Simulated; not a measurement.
System: PtSeS (1T monolayer).

The cell holds 3 atoms: 1 Pt, 1 S and 1 Se. Cell: a = 3.593 Å, b = 3.593 Å, c = 28.200 Å, α = 90.0°, β = 90.0°, γ = 120.0°. Vacuum lies along c.

```
Pt S Se
1.0
     3.59279    0.00000    0.00000
    -1.79639    3.11145    0.00000
     0.00000    0.00000   28.20000
Pt S Se
1 1 1
Direct
  0.00000 0.00000 0.50237
  0.33333 0.66667 0.54440
  0.66667 0.33333 0.45560
```

The structure was relaxed with LDA. The runs that relaxed it are not among those shown. Spin-orbit coupling is left out unless a run names it.

Gaps computed with an electronic-structure code without a self-energy: LDA 1.50 eV, LDA+SOC 1.35 eV and HSE06 2.35 eV.

**Question.** What gap should G0W0 on LDA give (6×6×1 mesh, 375 empty bands, screening to 65 eV, PAW set soft_1 files)?

About 2.64 eV: on its mesh the run moves the gap from 1.68 eV by +0.96 eV. Among the scalar-relativistic levels given, HSE06 is nearest (−0.29 eV). Spin-orbit coupling is not in that value; its −0.15 eV at the LDA level would bring it to about 2.49 eV. Bands and cutoff are finite, so the gap is not at the basis limit. The miss can reach some tenths of an eV and take either sign; the mesh is an error of its own. The mesh in the plane is coarse for a sheet; gap and any exciton binding can still move on denser ones. The runs have no spin polarisation. For a closed low-spin shell that is the natural state; where a d or f shell is open it is a constraint, and the gap is then not the crystal's own. With d states at the gap, one-shot GW leans hard on its start. The many-body steps are scalar-relativistic: spin-orbit coupling is not in them.

Wall times in the study that this comes from, which may hold more runs than are used here (PtSeS, 3 atoms, k-mesh 6×6×1, cutoff 420 eV), all on 4 threads of Arm Neoverse V2, shared host:

| run | level | empty bands | screening cutoff | frequencies | wall time |
| --- | --- | --- | --- | --- | --- |
| SCF and bands | LDA | – | – | – | 4.8 s |
| G0W0 | LDA | 375 | 65 eV | contour deformation | 2.9 min |
| SCF and bands | HSE06 | – | – | – | 88 s |
| SCF and bands | LDA, spin-orbit | – | – | – | 16 s |

[Paths, hosts, dates, memory and timing lines, banners, echoed tables and standing remarks are left out of the program output.]

[Logs are printed without paths, hosts, clocks, repeated set-up lines and the standing remarks that a program may print on its own settings, such as how far it seeks lower states.]

[Runs of the session that timed out or met a known fault of the program may be left out.]

[Cells called generated may have been cut or substituted from an entry of the Crystallography Open Database or the Materials Project.]

[Hosts, paths, dates, database ids (printed as entryN), source tags and the programs' standing remarks are cut or masked in the printed files.]
